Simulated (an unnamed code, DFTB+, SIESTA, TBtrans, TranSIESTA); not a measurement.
**Transport through 1,3-propanediamine between two C chains (relaxed at zero bias, lead layers held)**

A study of how the conductance of 1,3-propanediamine between two C chains (relaxed at zero bias, lead layers held) changes with the level of theory. The current runs along the third cell vector; the first and last atoms are layers of the leads.

Program: SIESTA 5.4.2, the unnamed code, TranSIESTA 5.4.2, TBtrans 5.4.2 and DFTB+ 25.1 with libNEGF. Level of theory: PBE, numerical atomic orbitals (DZP), PseudoDojo norm-conserving files converted to PSML; other levels are named step by step, in the first sound run; inputs show where later runs differ. Results are calculated unless marked as measured.

## Step 1: Starting point

The cell holds 31 atoms: 19 C, 10 H and 2 N. Its edges and angles: a = 9.000 Å, b = 9.000 Å, c = 26.731 Å, α = 90.0°, β = 90.0°, γ = 90.0°. Regions: left electrode layer, 6 atoms (6 C); scattering region, 19 atoms (7 C, 10 H and 2 N); right electrode layer, 6 atoms (6 C). Vacuum lies along a and b. The structure's axis is c.

## Step 2: Relaxing the channel

The cell was put together by a script, and a conductance hangs on how the channel binds, so the channel relaxes first, in a cell of fixed length. The input lists the atoms that are held; the electrode layers are among them, since they must match the electrode run.

Contents of RELAX.fdf:

```
SystemLabel RELAX
NumberOfAtoms 31
NumberOfSpecies 3
%block ChemicalSpeciesLabel
  1 6 C
  2 1 H
  3 7 N
%endblock ChemicalSpeciesLabel
LatticeConstant 1.0 Ang
%block LatticeVectors
  9.000000 0.000000 0.000000
  0.000000 9.000000 0.000000
  0.000000 0.000000 26.731309
%endblock LatticeVectors
AtomicCoordinatesFormat Ang
%block AtomicCoordinatesAndAtomicSpecies
  4.500000 4.500000 0.640000 1
  4.500000 4.500000 1.920000 1
  4.500000 4.500000 3.200000 1
  4.500000 4.500000 4.480000 1
  4.500000 4.500000 5.760000 1
  4.500000 4.500000 7.040000 1
  4.500000 4.500000 8.320000 1
  4.500000 4.500000 9.600000 1
  3.338167 3.685818 10.897853 2
  3.338163 5.314174 10.897856 2
  3.951739 4.499997 10.899042 3
  5.419315 3.617739 12.094459 2
  5.419311 5.382259 12.094461 2
  4.770160 4.499997 12.107239 1
  3.250099 3.616952 13.365654 2
  3.902201 4.499995 13.365654 1
  3.250096 5.383035 13.365654 2
  4.770160 4.499996 14.624069 1
  5.419313 5.382257 14.636847 2
  5.419314 3.617737 14.636850 2
  3.951739 4.499998 15.832267 3
  3.338164 5.314176 15.833453 2
  3.338165 3.685820 15.833456 2
  4.500000 4.500000 17.131309 1
  4.500000 4.500000 18.411309 1
  4.500000 4.500000 19.691309 1
  4.500000 4.500000 20.971309 1
  4.500000 4.500000 22.251309 1
  4.500000 4.500000 23.531309 1
  4.500000 4.500000 24.811309 1
  4.500000 4.500000 26.091309 1
%endblock AtomicCoordinatesAndAtomicSpecies
XC.Functional GGA
XC.Authors PBE
PAO.BasisSize DZP
PAO.EnergyShift 0.01 Ry
PAO.SplitNorm 0.15
Mesh.Cutoff 300 Ry
ElectronicTemperature 800 K
Spin non-polarized
MaxSCFIterations 100
SCF.MustConverge false
SCF.DM.Tolerance 0.0002
SCF.H.Tolerance 0.002 eV
SCF.Mixer.Method Pulay
SCF.Mixer.Weight 0.1
SCF.Mixer.History 10
WriteMullikenPop 1
%block kgrid.MonkhorstPack
  1 0 0 0.0
  0 1 0 0.0
  0 0 4 0.0
%endblock kgrid.MonkhorstPack
MD.TypeOfRun Broyden
MD.Steps 40
MD.MaxForceTol 0.05 eV/Ang
MD.MaxDispl 0.15 Ang
Geometry.Must.Converge false
WriteForces true
WriteMDXmol true
%block Geometry.Constraints
  atom [1 -- 6]
  atom [26 -- 31]
%endblock Geometry.Constraints
```

Run with:

```bash
OMP_NUM_THREADS=1 mpirun -n 2 siesta RELAX.fdf > relax.out
```

What it wrote:

```text
[set-up: chosen lines alone; mixer, timer, moment and ruler lines and repeats of a warning are left out throughout]
                           *  WELCOME TO SIESTA  *
reinit: Reading from file RELAX.fdf
reinit: System Label: RELAX
%block PAO.Basis                 # Define Basis set
# WARNING: This information might be incomplete!
C                     2                    # Species label, number of l-shells
 n=2   0   2                         # n, l, Nzeta
   4.484      3.048
   1.000      1.000
 n=2   1   2 P   1                   # n, l, Nzeta, Polarization, NzetaPol
   5.436      3.692
   1.000      1.000
H                     1                    # Species label, number of l-shells
 n=1   0   2 P   1                   # n, l, Nzeta, Polarization, NzetaPol
   5.233      3.529
   1.000      1.000
N                     2                    # Species label, number of l-shells
 n=2   0   2                         # n, l, Nzeta
   3.944      2.617
   1.000      1.000
 n=2   1   2 P   1                   # n, l, Nzeta, Polarization, NzetaPol
   4.781      3.167
   1.000      1.000
%endblock PAO.Basis
siesta: System type = chain
initatomlists: Number of atoms, orbitals, and projectors:     31   323   218
redata: Spin configuration                          = none
redata: Mesh Cutoff                                 =   300.0000 Ry
redata: Max. number of SCF Iter                     =      100
Total number of electrons:    96.000000
siesta: k-grid: Number of k-points = 3
  [ 1 -- 6 ]
  [ 26 -- 31 ]
                        Begin Broyden opt. move =      0
Attempting to read DM from file... Failed...
InitMesh: MESH = 96 x 96 x 288 = 2654208
InitMesh: Mesh cutoff (required, used) =   300.000   314.456 Ry
[...]
iscf     Eharris(eV)        E_KS(eV)     FreeEng(eV)     dDmax    Ef(eV) dHmax(eV)
   scf:    1    -3766.057330    -3787.811215    -3787.977990  1.935217 -5.507252 15.146389
   scf:    2    -3806.472751    -3800.952516    -3801.100900  0.181065 -4.936708  7.558089
   scf:    3    -3805.737611    -3803.598841    -3803.740543  0.107515 -4.371297  5.094396
   scf:    4    -3807.117444    -3805.972745    -3806.094552  0.214109 -3.299635  2.399277
   scf:    5    -3806.130980    -3806.236935    -3806.369120  0.038590 -3.141904  1.361917
   scf:    6    -3805.135980    -3806.032558    -3806.140494  0.113407 -2.822995  2.182910
   scf:    7    -3806.538043    -3806.346552    -3806.468447  0.050603 -2.875526  0.911756
   scf:    8    -3806.417788    -3806.390689    -3806.517478  0.015445 -2.900772  0.445656
   scf:    9    -3806.395601    -3806.397709    -3806.528956  0.012269 -2.921808  0.054569
   scf:   10    -3806.399345    -3806.398643    -3806.529488  0.001891 -2.919970  0.020375
   scf:   11    -3806.398591    -3806.398628    -3806.529539  0.000354 -2.921228  0.009431
   scf:   12    -3806.398980    -3806.398809    -3806.529576  0.000732 -2.921993  0.009000
[... 121 or more further cycles, with the geometry moves between them ...]
   scf:    6    -3808.769286    -3808.769287    -3808.774556  0.000052 -3.490307  0.000921
SCF Convergence by DM+H criterion
max |DM_out - DM_in|         :     0.0000522676
max |H_out - H_in|      (eV) :     0.0009211106
SCF cycle converged after 6 iterations
[...]
siesta: E_KS(eV) =            -3808.7693
[...]
Max    0.060207    constrained
[...]
Begin Broyden opt. move =     17
[...]
InitMesh: MESH = 96 x 96 x 288 = 2654208
InitMesh: Mesh cutoff (required, used) =   300.000   314.456 Ry
[...]
iscf     Eharris(eV)        E_KS(eV)     FreeEng(eV)     dDmax    Ef(eV) dHmax(eV)
   scf:    1    -3808.790900    -3808.772723    -3808.777896  0.004015 -3.492446  0.079849
   scf:    2    -3808.669144    -3808.739603    -3808.745149  0.014959 -3.491383  0.630403
   scf:    3    -3808.776796    -3808.773220    -3808.778432  0.013276 -3.492210  0.009241
   scf:    4    -3808.773242    -3808.773235    -3808.778453  0.000202 -3.491970  0.005710
   scf:    5    -3808.773240    -3808.773239    -3808.778460  0.000095 -3.491729  0.001834
SCF Convergence by DM+H criterion
max |DM_out - DM_in|         :     0.0000952790
max |H_out - H_in|      (eV) :     0.0018338430
SCF cycle converged after 5 iterations
[...]
siesta: E_KS(eV) =            -3808.7732
[...]
Max    0.050501    constrained
[...]
Begin Broyden opt. move =     18
[...]
InitMesh: MESH = 96 x 96 x 288 = 2654208
InitMesh: Mesh cutoff (required, used) =   300.000   314.456 Ry
[...]
iscf     Eharris(eV)        E_KS(eV)     FreeEng(eV)     dDmax    Ef(eV) dHmax(eV)
   scf:    1    -3808.803576    -3808.776012    -3808.781085  0.004634 -3.495042  0.138381
   scf:    2    -3808.445064    -3808.670094    -3808.675829  0.024859 -3.493533  1.125722
   scf:    3    -3808.788505    -3808.777446    -3808.782585  0.022178 -3.494702  0.012627
   scf:    4    -3808.777472    -3808.777465    -3808.782612  0.000213 -3.494330  0.007332
   scf:    5    -3808.777471    -3808.777469    -3808.782619  0.000094 -3.494008  0.002243
   scf:    6    -3808.777467    -3808.777468    -3808.782620  0.000060 -3.493841  0.001239
SCF Convergence by DM+H criterion
max |DM_out - DM_in|         :     0.0000599389
max |H_out - H_in|      (eV) :     0.0012392022
SCF cycle converged after 6 iterations
[...]
siesta: E_KS(eV) =            -3808.7775
[...]
Max    0.049092    constrained
[...]
outcoor: Relaxed atomic coordinates (Ang):
[...]
siesta: Final energy (eV):
siesta:  Band Struct. =   -1237.774853
siesta:       Kinetic =    2602.484171
siesta:       Hartree =    5501.789878
siesta:         Edftu =       0.000000
siesta:       Eso     =       0.000000
siesta:    Ext. field =       0.000000
siesta:         Exch. =   -1236.912045
siesta:         Corr. =    -110.574516
siesta:     Bulk bias =       0.000000
siesta:   Exch.-corr. =   -1347.486561
siesta:  Ion-electron =  -13354.541999
siesta:       Ion-ion =    2788.977043
siesta:       Ekinion =       0.000000
siesta: D3 dispersion =       0.000000
siesta:         Total =   -3808.777468
siesta:         Fermi =      -3.493841
siesta: Atomic forces (eV/Ang):
siesta:      1   -0.001592   -0.000000    0.212196
siesta:      2    0.003337    0.000000   -0.243528
siesta:      3    0.004270    0.000000    0.296670
siesta:      4   -0.011893    0.000000   -0.454721
siesta:      5   -0.136910   -0.000001    0.632022
siesta:      6    0.097730   -0.000000    2.148444
siesta:      7    0.023980    0.000000   -0.004388
siesta:      8    0.040066    0.000000    0.002045
siesta:      9    0.029375    0.003774   -0.014841
siesta:     10    0.029379   -0.003777   -0.014837
siesta:     11    0.023060   -0.000005    0.002598
siesta:     12   -0.014029   -0.008133    0.038740
siesta:     13   -0.014048    0.008101    0.038744
siesta:     14   -0.016176    0.000042    0.015438
siesta:     15   -0.049075    0.024575   -0.000039
siesta:     16   -0.016037   -0.000033    0.000098
siesta:     17   -0.049092   -0.024548   -0.000041
siesta:     18   -0.015755   -0.000016   -0.015687
siesta:     19   -0.014110    0.008018   -0.038778
siesta:     20   -0.014113   -0.008009   -0.038782
siesta:     21    0.021916    0.000087   -0.002048
siesta:     22    0.029697   -0.004157    0.014773
siesta:     23    0.029648    0.004079    0.014777
siesta:     24    0.037409   -0.000003    0.006847
siesta:     25    0.026925   -0.000001   -0.009827
siesta:     26    0.097775    0.000001   -2.144277
siesta:     27   -0.136888   -0.000001   -0.630005
siesta:     28   -0.011889   -0.000000    0.453701
siesta:     29    0.004269    0.000000   -0.296110
siesta:     30    0.003337    0.000000    0.243131
siesta:     31   -0.001592   -0.000000   -0.212206
siesta: ----------------------------------------
siesta:    Tot   -0.001029   -0.000004    0.000111
[...]
WARNING: BASIS_ENTHALPY and BASIS_HARRIS_ENTHALPY files are deprecated. They will be removed in future releases.
[...]
Mulliken Atomic Populations:
Atom #   charge [q] valence [e]  Species
     1    -0.010865    4.010865  C
     2    -0.013348    4.013348  C
     3    -0.015719    4.015719  C
     4    -0.029680    4.029680  C
     5    -0.036651    4.036651  C
     6    -0.015499    4.015499  C
     7    -0.062633    4.062633  C
     8    -0.367213    4.367213  C
     9    -0.082159    1.082159  H
    10    -0.082159    1.082159  H
    11     0.636016    4.363984  N
    12    -0.147320    1.147320  H
    13    -0.147320    1.147320  H
    14     0.369018    3.630982  C
    15    -0.178531    1.178531  H
    16     0.368157    3.631843  C
    17    -0.178531    1.178531  H
    18     0.369009    3.630991  C
    19    -0.147321    1.147321  H
    20    -0.147321    1.147321  H
    21     0.636006    4.363994  N
    22    -0.082153    1.082153  H
    23    -0.082154    1.082154  H
    24    -0.367265    4.367265  C
    25    -0.062624    4.062624  C
    26    -0.015494    4.015494  C
    27    -0.036652    4.036652  C
    28    -0.029670    4.029670  C
    29    -0.015716    4.015716  C
    30    -0.013343    4.013343  C
    31    -0.010867    4.010867  C
--------------------
 Total    -0.000000
[...]
Job completed
Job completed
```

The job ended after 3.7 min (2 MPI ranks of Intel Xeon 6975P-C (Granite Rapids), shared host; peak memory 0.81 GiB).

Step by step:

```csv
step,energy less that of the first step (eV)
1,0.0000
2,-0.7853
3,-1.0331
4,-1.4144
5,-1.9109
6,-2.0638
7,-2.1307
8,-2.1835
9,-2.2045
10,-2.2420
11,-2.2735
12,-2.3322
13,-2.3535
14,-2.3578
15,-2.3632
16,-2.3662
17,-2.3705
18,-2.3744
```

The atoms that moved most (Å):

```csv
atom,dx,dy,dz,length
C24,0.486,0.000,-0.010,0.486
C8,0.486,0.000,0.010,0.486
H22,-0.019,0.019,0.167,0.169
H23,-0.019,-0.019,0.167,0.169
H10,-0.019,0.019,-0.167,0.169
H9,-0.019,-0.019,-0.167,0.169
N11,-0.002,0.000,-0.117,0.117
N21,-0.002,0.000,0.117,0.117
```

This step gave:

```
free energy                            : -3808.7826 eV
Fermi energy                           : -3.494 eV
orbitals                               : 323
largest force component on a free atom : 0.04909 eV/Å
geometry steps                         : 19
```

The path lists 18 of the run's 19 geometries; the energy of the last one is missing from the table. From the first geometry to the last the energy changes by -2.38 eV.

(Continued in part 2 of 6.)

[Logs are printed without paths, hosts, clocks, repeated set-up lines and the standing remarks that a program may print on its own settings, such as how far it seeks lower states.]

[Hosts, paths, dates, database ids (printed as entryN), source tags and the programs' standing remarks are cut or masked in the printed files.]

[The hand estimate by Mott's formula is printed only where it lies within 25 % of the full integral.]
